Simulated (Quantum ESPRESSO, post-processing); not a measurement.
# GaN/Ga(1-x)Al(x)N (10-10) interfaces, on the lattice of GaN, stepped through the share x of Al, part 8 of 9

Aim: how the results for GaN/Ga(1-x)Al(x)N (10-10) interfaces, on the lattice of GaN change with the share x of Al.

Quantum ESPRESSO 7.5; plane-wave DFT, PBE, GBRV ultrasoft pseudopotentials.

So far. Step 15 (Relaxing cell and ions, 0.75):  The last row is no step: it is a fresh SCF in the final cell with a new plane-wave basis, +4 meV from the row before.

### Step 17. Ground state, 0.75

System of this step: GaN/Ga(1-x)Al(x)N (10-10) superlattice, x = 3/4. The cell holds 32 atoms: 10 Ga, 16 N and 6 Al. Cell: a = 3.218 Å, b = 5.242 Å, c = 21.910 Å, α = 90.0°, β = 90.0°, γ = 90.0°. The structure's axis is c.

The input, m2.scf.in:

```
&control
  prefix = 'm2.scf'
  outdir = './out'
  pseudo_dir = './pseudo'
  calculation = 'scf'
  tprnfor = .true.
/
&system
  ibrav = 0
  nat = 32
  ntyp = 3
  ecutwfc = 40
  ecutrho = 200
  occupations = 'smearing'
  smearing = 'fd'
  degauss = 0.002
/
&electrons
  conv_thr = 1e-08
  mixing_beta = 0.4
  electron_maxstep = 160
  mixing_mode = 'TF'
  mixing_ndim = 12
/
ATOMIC_SPECIES
  Ga  69.7230  ga_pbe_v1.4.uspp.F.UPF
  N   14.0070  n_pbe_v1.2.uspp.F.UPF
  Al  26.9815  al_pbe_v1.uspp.F.UPF
CELL_PARAMETERS angstrom
  3.21752206800000 0.00000000000000 0.00000000000000
  0.00000000000000 5.24166076800000 0.00000005600000
  0.00000000000000 0.00000000000000 21.90991704200000
ATOMIC_POSITIONS crystal
  Ga  0.500000000000 0.500139361300 0.000000000000
  N   0.500000000000 0.876860436800 -0.000000316698
  Ga  0.000000000000 0.000139495500 0.042392134259
  N   0.000000000000 0.376860640500 0.042392356285
  Ga  0.000000000000 0.500139531900 0.127177644386
  N   0.000000000000 0.876860670000 0.127177426048
  Ga  0.500000000000 0.000139393900 0.169569781163
  N   0.500000000000 0.376860470200 0.169570097454
  Ga  0.500000000000 0.500139361300 0.254355425870
  N   0.500000000000 0.876860436800 0.254355109172
  Ga  0.000000000000 0.000139495500 0.296747560129
  N   0.000000000000 0.376860640500 0.296747782156
  Ga  0.000000000000 0.500139531900 0.381533070257
  N   0.000000000000 0.876860670000 0.381532851918
  Ga  0.500000000000 0.000139393900 0.423925207033
  N   0.500000000000 0.376860470200 0.423925523324
  Al  0.500000000000 0.499769631200 0.508710851741
  N   0.500000000000 0.873420413600 0.510825081797
  Al  0.000000000000 0.000209525700 0.548653841659
  N   0.000000000000 0.373985255900 0.548154060307
  Al  0.000000000000 0.500487883300 0.630633324381
  N   0.000000000000 0.870997971400 0.629725809220
  Ga  0.500000000000 0.001797031300 0.671596160488
  N   0.500000000000 0.387332287600 0.671101167806
  Al  0.500000000000 0.499769631200 0.754355425870
  N   0.500000000000 0.873420413600 0.756469655926
  Al  0.000000000000 0.000209525700 0.794298415788
  N   0.000000000000 0.373985255900 0.793798634437
  Al  0.000000000000 0.500487883300 0.876277898510
  N   0.000000000000 0.870997971400 0.875370383349
  Ga  0.500000000000 0.001797031300 0.917240734618
  N   0.500000000000 0.387332287600 0.916745741935
K_POINTS automatic
  6 5 1 0 0 0
```

Started as:

```console
$ OMP_NUM_THREADS=1 mpirun -n 4 pw.x -nk 2 -in m2.scf.in > m2.scf.out
```

The log of the run:

```text
[banner, memory and clock lines left out]
Program PWSCF v.7.5 starts
[...]
Message from routine setup:
[...]
number of electrons       =       288.00
     number of Kohn-Sham states=          173
     kinetic-energy cutoff     =      40.0000  Ry
     charge density cutoff     =     200.0000  Ry
[...]
number of k points=    12  Fermi-Dirac smearing, width (Ry)=  0.0020
[...]
Dense  grid:   119189 G-vectors     FFT dimensions: (  27,  45, 192)
[...]
Starting wfcs are  208 randomized atomic wfcs
[...]
estimated scf accuracy    <    3743.30641217 Ry
[...]
negative rho (up, down):  9.147E-04 0.000E+00
[...]
estimated scf accuracy    <    1295.64384596 Ry
[...]
negative rho (up, down):  1.549E-04 0.000E+00
[...]
estimated scf accuracy    <      83.47184917 Ry
[...]
negative rho (up, down):  2.965E-05 0.000E+00
[...]
estimated scf accuracy    <      18.60098049 Ry
[...]
negative rho (up, down):  3.324E-04 0.000E+00
[...]
estimated scf accuracy    <     111.80989711 Ry
[...]
negative rho (up, down):  6.144E-06 0.000E+00
[...]
estimated scf accuracy    <       4.05526922 Ry
[...]
negative rho (up, down):  1.357E-04 0.000E+00
[...]
estimated scf accuracy    <       1.87791032 Ry
[...]
negative rho (up, down):  9.473E-04 0.000E+00
[...]
estimated scf accuracy    <       0.70105125 Ry
[...]
negative rho (up, down):  3.499E-03 0.000E+00
[...]
estimated scf accuracy    <       0.50342032 Ry
[...]
negative rho (up, down):  8.448E-04 0.000E+00
[...]
estimated scf accuracy    <       0.34879440 Ry
[...]
estimated scf accuracy    <       0.20390764 Ry
[...]
estimated scf accuracy    <       0.12994675 Ry
[...]
estimated scf accuracy    <       0.06541846 Ry
[...]
estimated scf accuracy    <       0.03123465 Ry
[...]
estimated scf accuracy    <       0.01686953 Ry
[...]
estimated scf accuracy    <       0.00836397 Ry
[...]
estimated scf accuracy    <       0.00080127 Ry
[...]
estimated scf accuracy    <       0.00209076 Ry
[...]
estimated scf accuracy    <       0.00065989 Ry
[...]
estimated scf accuracy    <       0.00036369 Ry
[...]
estimated scf accuracy    <       0.00066824 Ry
[...]
estimated scf accuracy    <       0.00020073 Ry
[...]
estimated scf accuracy    <       0.00004333 Ry
[...]
estimated scf accuracy    <       0.00002914 Ry
[...]
estimated scf accuracy    <       0.00001240 Ry
[...]
estimated scf accuracy    <       0.00000541 Ry
[...]
estimated scf accuracy    <       0.00000248 Ry
[...]
estimated scf accuracy    <       0.00000075 Ry
[...]
estimated scf accuracy    <       0.00000029 Ry
[...]
estimated scf accuracy    <       0.00000007 Ry
[...]
estimated scf accuracy    <       0.00000003 Ry
[...]
the Fermi energy is    10.5038 ev
!    total energy              =   -4517.75597247 Ry
     estimated scf accuracy    <          8.0E-09 Ry
     smearing contrib. (-TS)   =      -0.00000000 Ry
     internal energy E=F+TS    =   -4517.75597247 Ry
[...]
one-electron contribution =   -6988.25328560 Ry
     hartree contribution      =    3640.88468559 Ry
     xc contribution           =    -599.36751328 Ry
     ewald contribution        =    -571.01985919 Ry
     convergence has been achieved in  32 iterations
[...]
Total force =     0.062072     Total SCF correction =     0.000535
[...]
```

Wall time 11 min (4 MPI ranks of Arm Neoverse V1, shared host); peak memory 1.2 GiB; 44 min of CPU time.

Numbers from this step:

```
free energy  : -61467.2014 eV
Fermi energy : 10.50 eV
```

### Step 18. The line-up

This step gave:

- mean potential in the stack, first crystal: 3.477 eV
- slope of the running mean in the stack, first crystal: -0.001665 eV/Å
- mean potential in the stack, second crystal: 3.530 eV
- valence top over the bulk's mean potential, second crystal: 5.222 eV
- conduction bottom over the bulk's mean potential, second crystal: 8.154 eV
- slope of the running mean in the stack, second crystal: 0.001741 eV/Å
- period along the stack, second crystal: 5.382 Å

### Step 19. Variable-cell relaxation, 1

System of this step: Ga(1-x)Al(x)N, x = 4/4, ordered (10-10) cell. Symmetry: P6_3mc, No. 186, hexagonal system. The conventional cell has a = 3.218 Å, b = 3.218 Å, c = 5.242 Å, α = 90.00°, β = 90.00°, γ = 120.00°. Al has 4 N at 1.97 to 1.98 Å nearest. N has 4 Al at 1.97 to 1.98 Å nearest. Farther neighbours and most contacts between anions are not listed.

The input, m3.relax.in:

```
&control
  prefix = 'm3.relax'
  outdir = './out'
  pseudo_dir = './pseudo'
  nstep = 70
  forc_conv_thr = 0.0004
  calculation = 'vc-relax'
/
&system
  ibrav = 0
  nat = 8
  ntyp = 2
  ecutwfc = 48
  ecutrho = 240
  occupations = 'smearing'
  smearing = 'fd'
  degauss = 0.002
/
&electrons
  conv_thr = 1e-09
  mixing_beta = 0.4
  electron_maxstep = 120
/
&ions
/
&cell
  cell_dofree = 'z'
  press_conv_thr = 0.4
/
ATOMIC_SPECIES
  Al  26.9815  al_pbe_v1.uspp.F.UPF
  N   14.0070  n_pbe_v1.2.uspp.F.UPF
CELL_PARAMETERS angstrom
  3.21752206800000 0.00000000000000 0.00000000000000
  0.00000000000000 5.24166076800000 0.00000000000000
  0.00000000000000 0.00000000000000 5.57290628000000
ATOMIC_POSITIONS crystal
  Al  0.500000000000 0.500000000000 0.166666666700
  N   0.500000000000 0.877000000000 0.166666666700
  Al  0.000000000000 0.000000000000 0.333333333300
  N   0.000000000000 0.377000000000 0.333333333300
  Al  0.000000000000 0.500000000000 0.666666666700
  N   0.000000000000 0.877000000000 0.666666666700
  Al  0.500000000000 0.000000000000 0.833333333300
  N   0.500000000000 0.377000000000 0.833333333300
K_POINTS automatic
  5 3 3 0 0 0
```

Started as:

```console
$ OMP_NUM_THREADS=1 mpirun -n 4 pw.x -nk 2 -in m3.relax.in > m3.relax.out
```

The log of the run:

```text
[banner, memory and clock lines left out]
Program PWSCF v.7.5 starts
[...]
Message from routine setup:
[...]
number of electrons       =        32.00
     number of Kohn-Sham states=           20
     kinetic-energy cutoff     =      48.0000  Ry
     charge density cutoff     =     240.0000  Ry
[...]
number of k points=    15  Fermi-Dirac smearing, width (Ry)=  0.0020
[...]
Dense  grid:    39795 G-vectors     FFT dimensions: (  30,  50,  54)
[...]
Starting wfcs are   32 randomized atomic wfcs
[...]
estimated scf accuracy    <       2.34174968 Ry
[...]
estimated scf accuracy    <       0.08385055 Ry
[...]
estimated scf accuracy    <       0.02765334 Ry
[...]
estimated scf accuracy    <       0.01055632 Ry
[...]
estimated scf accuracy    <       0.00042472 Ry
[...]
estimated scf accuracy    <       0.00026278 Ry
[...]
estimated scf accuracy    <       0.00016087 Ry
[...]
estimated scf accuracy    <       0.00002316 Ry
[...]
estimated scf accuracy    <       0.00000261 Ry
[...]
estimated scf accuracy    <       0.00000016 Ry
[...]
estimated scf accuracy    <          4.0E-09 Ry
[...]
estimated scf accuracy    <          2.2E-09 Ry
[...]
the Fermi energy is     8.2651 ev
!    total energy              =    -108.16947309 Ry
     estimated scf accuracy    <          3.3E-10 Ry
     smearing contrib. (-TS)   =      -0.00000000 Ry
     internal energy E=F+TS    =    -108.16947309 Ry
[...]
one-electron contribution =      -9.20476640 Ry
     hartree contribution      =      23.71063215 Ry
     xc contribution           =     -39.01705776 Ry
     ewald contribution        =     -83.65828108 Ry
     convergence has been achieved in  13 iterations
[...]
Total force =     0.010663     Total SCF correction =     0.000003
[...]
estimated scf accuracy    <       0.00084690 Ry
[...]
estimated scf accuracy    <       0.00016371 Ry
[...]
estimated scf accuracy    <       0.00001881 Ry
[...]
estimated scf accuracy    <       0.00000102 Ry
[...]
estimated scf accuracy    <       0.00000008 Ry
[...]
estimated scf accuracy    <       0.00000001 Ry
[...]
estimated scf accuracy    <          2.3E-09 Ry
[...]
the Fermi energy is     8.6025 ev
!    total energy              =    -108.18058004 Ry
     estimated scf accuracy    <          1.4E-10 Ry
     smearing contrib. (-TS)   =      -0.00000000 Ry
     internal energy E=F+TS    =    -108.18058004 Ry
[...]
one-electron contribution =      -8.19412150 Ry
     hartree contribution      =      23.51459129 Ry
     xc contribution           =     -39.14391073 Ry
     ewald contribution        =     -84.35713911 Ry
     convergence has been achieved in   8 iterations
[...]
Total force =     0.018157     Total SCF correction =     0.000015
[...]
estimated scf accuracy    <       0.00035187 Ry
[...]
estimated scf accuracy    <       0.00007254 Ry
[...]
estimated scf accuracy    <       0.00001168 Ry
[...]
estimated scf accuracy    <       0.00000038 Ry
[...]
estimated scf accuracy    <       0.00000004 Ry
[...]
estimated scf accuracy    <          4.3E-09 Ry
[...]
estimated scf accuracy    <          2.7E-09 Ry
[...]
the Fermi energy is     8.8361 ev
!    total energy              =    -108.18316927 Ry
     estimated scf accuracy    <          2.6E-11 Ry
     smearing contrib. (-TS)   =       0.00000000 Ry
     internal energy E=F+TS    =    -108.18316927 Ry
[...]
one-electron contribution =      -7.43905181 Ry
     hartree contribution      =      23.37043910 Ry
     xc contribution           =     -39.23699506 Ry
     ewald contribution        =     -84.87756150 Ry
     convergence has been achieved in   8 iterations
[...]
Total force =     0.024298     Total SCF correction =     0.000002
[...]
estimated scf accuracy    <       0.00007168 Ry
[...]
estimated scf accuracy    <       0.00001549 Ry
[...]
estimated scf accuracy    <       0.00000069 Ry
[...]
estimated scf accuracy    <       0.00000014 Ry
[...]
estimated scf accuracy    <       0.00000002 Ry
[...]
estimated scf accuracy    <          4.3E-10 Ry
[...]
the Fermi energy is     8.8453 ev
!    total energy              =    -108.18360352 Ry
     estimated scf accuracy    <          1.5E-11 Ry
     smearing contrib. (-TS)   =       0.00000000 Ry
     internal energy E=F+TS    =    -108.18360352 Ry
[...]
one-electron contribution =      -7.37682262 Ry
     hartree contribution      =      23.35370396 Ry
     xc contribution           =     -39.24046690 Ry
     ewald contribution        =     -84.92001796 Ry
     convergence has been achieved in   7 iterations
[...]
Total force =     0.013173     Total SCF correction =     0.000002
[...]
estimated scf accuracy    <       0.00010614 Ry
[...]
estimated scf accuracy    <       0.00002174 Ry
[...]
estimated scf accuracy    <       0.00000085 Ry
[...]
estimated scf accuracy    <       0.00000020 Ry
[...]
estimated scf accuracy    <       0.00000002 Ry
[...]
estimated scf accuracy    <          1.0E-09 Ry
[...]
estimated scf accuracy    <          2.9E-10 Ry
[...]
the Fermi energy is     8.8514 ev
!    total energy              =    -108.18379172 Ry
     estimated scf accuracy    <          3.5E-12 Ry
     smearing contrib. (-TS)   =       0.00000000 Ry
     internal energy E=F+TS    =    -108.18379172 Ry
[...]
one-electron contribution =      -7.32086693 Ry
     hartree contribution      =      23.33762472 Ry
     xc contribution           =     -39.24276771 Ry
     ewald contribution        =     -84.95778181 Ry
     convergence has been achieved in   8 iterations
[...]
Total force =     0.002742     Total SCF correction =     0.000004
[...]
estimated scf accuracy    <       0.00000143 Ry
[...]
estimated scf accuracy    <       0.00000028 Ry
[...]
estimated scf accuracy    <       0.00000001 Ry
[...]
estimated scf accuracy    <          2.7E-09 Ry
[...]
estimated scf accuracy    <          3.0E-11 Ry
[...]
the Fermi energy is     8.8515 ev
!    total energy              =    -108.18379914 Ry
     estimated scf accuracy    <          2.3E-12 Ry
     smearing contrib. (-TS)   =       0.00000000 Ry
     internal energy E=F+TS    =    -108.18379914 Ry
[...]
one-electron contribution =      -7.31783984 Ry
     hartree contribution      =      23.33660470 Ry
     xc contribution           =     -39.24280057 Ry
     ewald contribution        =     -84.95976343 Ry
     convergence has been achieved in   6 iterations
[...]
Total force =     0.002534     Total SCF correction =     0.000001
[...]
estimated scf accuracy    <       0.00000277 Ry
[...]
estimated scf accuracy    <       0.00000056 Ry
[...]
estimated scf accuracy    <       0.00000003 Ry
[...]
estimated scf accuracy    <          4.1E-09 Ry
[...]
estimated scf accuracy    <          3.5E-11 Ry
[...]
the Fermi energy is     8.8520 ev
!    total energy              =    -108.18381102 Ry
     estimated scf accuracy    <          9.9E-12 Ry
     smearing contrib. (-TS)   =       0.00000000 Ry
     internal energy E=F+TS    =    -108.18381102 Ry
[...]
one-electron contribution =      -7.31438165 Ry
     hartree contribution      =      23.33548174 Ry
     xc contribution           =     -39.24290611 Ry
     ewald contribution        =     -84.96200500 Ry
     convergence has been achieved in   6 iterations
[...]
Total force =     0.002270     Total SCF correction =     0.000008
[...]
estimated scf accuracy    <       0.00000565 Ry
[...]
estimated scf accuracy    <       0.00000123 Ry
[...]
estimated scf accuracy    <       0.00000006 Ry
[...]
estimated scf accuracy    <       0.00000001 Ry
[...]
estimated scf accuracy    <          6.0E-11 Ry
[...]
estimated scf accuracy    <          1.3E-11 Ry
[...]
the Fermi energy is     8.8529 ev
!    total energy              =    -108.18382598 Ry
     estimated scf accuracy    <          1.5E-12 Ry
     smearing contrib. (-TS)   =       0.00000000 Ry
     internal energy E=F+TS    =    -108.18382598 Ry
[...]
one-electron contribution =      -7.31049926 Ry
     hartree contribution      =      23.33428415 Ry
     xc contribution           =     -39.24311562 Ry
     ewald contribution        =     -84.96449525 Ry
     convergence has been achieved in   7 iterations
[...]
Total force =     0.001807     Total SCF correction =     0.000003
[...]
estimated scf accuracy    <       0.00000849 Ry
[...]
estimated scf accuracy    <       0.00000194 Ry
[...]
estimated scf accuracy    <       0.00000010 Ry
[...]
estimated scf accuracy    <       0.00000002 Ry
[...]
estimated scf accuracy    <          2.7E-10 Ry
[...]
estimated scf accuracy    <          6.2E-11 Ry
[...]
the Fermi energy is     8.8538 ev
!    total energy              =    -108.18383570 Ry
     estimated scf accuracy    <          8.6E-12 Ry
     smearing contrib. (-TS)   =       0.00000000 Ry
     internal energy E=F+TS    =    -108.18383570 Ry
[...]
one-electron contribution =      -7.30753064 Ry
     hartree contribution      =      23.33342995 Ry
     xc contribution           =     -39.24340567 Ry
     ewald contribution        =     -84.96632935 Ry
     convergence has been achieved in   7 iterations
[...]
Total force =     0.001076     Total SCF correction =     0.000006
[...]
number of electrons       =        32.00
     number of Kohn-Sham states=           20
     kinetic-energy cutoff     =      48.0000  Ry
     charge density cutoff     =     240.0000  Ry
[...]
number of k points=    15  Fermi-Dirac smearing, width (Ry)=  0.0020
[...]
Dense  grid:    38005 G-vectors     FFT dimensions: (  30,  50,  50)
[...]
Starting wfcs are   32 randomized atomic wfcs
[...]
estimated scf accuracy    <       2.34555692 Ry
[...]
estimated scf accuracy    <       0.06963653 Ry
[...]
estimated scf accuracy    <       0.02556855 Ry
[...]
estimated scf accuracy    <       0.00720612 Ry
[...]
estimated scf accuracy    <       0.00023209 Ry
[...]
estimated scf accuracy    <       0.00025682 Ry
[...]
estimated scf accuracy    <       0.00000249 Ry
[...]
estimated scf accuracy    <       0.00000003 Ry
[...]
estimated scf accuracy    <       0.00000002 Ry
[...]
estimated scf accuracy    <          4.8E-09 Ry
[...]
estimated scf accuracy    <          5.1E-10 Ry
[...]
the Fermi energy is     8.8538 ev
!    total energy              =    -108.18365236 Ry
     estimated scf accuracy    <          2.9E-12 Ry
     smearing contrib. (-TS)   =       0.00000000 Ry
     internal energy E=F+TS    =    -108.18365236 Ry
[...]
one-electron contribution =      -7.30711491 Ry
     hartree contribution      =      23.33314025 Ry
     xc contribution           =     -39.24334835 Ry
     ewald contribution        =     -84.96632936 Ry
     convergence has been achieved in  12 iterations
[...]
Total force =     0.001063     Total SCF correction =     0.000002
[...]
```

It took 53 s on 4 MPI ranks; peak memory 0.27 GiB.

Relaxation path:

```tsv
step	energy less that of the first step (eV)	largest force (eV/Å)	volume (Å³)
1	0.0000	0.0969	93.99
2	-0.1511	0.1827	91.66
3	-0.1863	0.2465	89.98
4	-0.1923	0.1425	89.88
5	-0.1948	0.0252	89.81
6	-0.1949	0.0282	89.80
7	-0.1951	0.0275	89.80
8	-0.1953	0.0215	89.79
9	-0.1954	0.0102	89.79
10	-0.1929	0.0102	89.79
```

```tsv
cell as run	before	after	change
a (Å)	3.218	3.218	+0.0 %
b (Å)	5.242	5.242	+0.0 %
c (Å)	5.573	5.324	-4.5 %
volume (Å³/atom)	11.75	11.22	-4.5 %
```

The atoms that moved most (Å, as changes of fractional coordinates times the final cell):

```tsv
atom	dx	dy	dz	length
N4	0.000	-0.003	-0.023	0.023
N6	0.000	-0.003	0.023	0.023
N8	0.000	-0.003	-0.023	0.023
N2	0.000	-0.003	0.023	0.023
Al7	0.000	0.003	-0.006	0.007
Al1	0.000	0.003	0.006	0.007
Al5	0.000	0.003	0.006	0.007
Al3	0.000	0.003	-0.006	0.007
```

 The last row is no step: it is a fresh SCF in the final cell with a new plane-wave basis, +2 meV from the row before.

This step gave:

```
free energy  : -1471.9136 eV
Fermi energy : 8.854 eV
```

(Part 8 of 9 ends here.)

[Logs are printed without paths, hosts, clocks, repeated set-up lines and the standing remarks that a program may print on its own settings, such as how far it seeks lower states.]

[Hosts, paths, dates, database ids (printed as entryN), source tags and the programs' standing remarks are cut or masked in the printed files.]

[Maps of the electrostatic potential energy from the unnamed code leave out the sawtooth potential of an applied field or a dipole correction, so their vacuum need not be flat; planar profiles and work functions include it.]
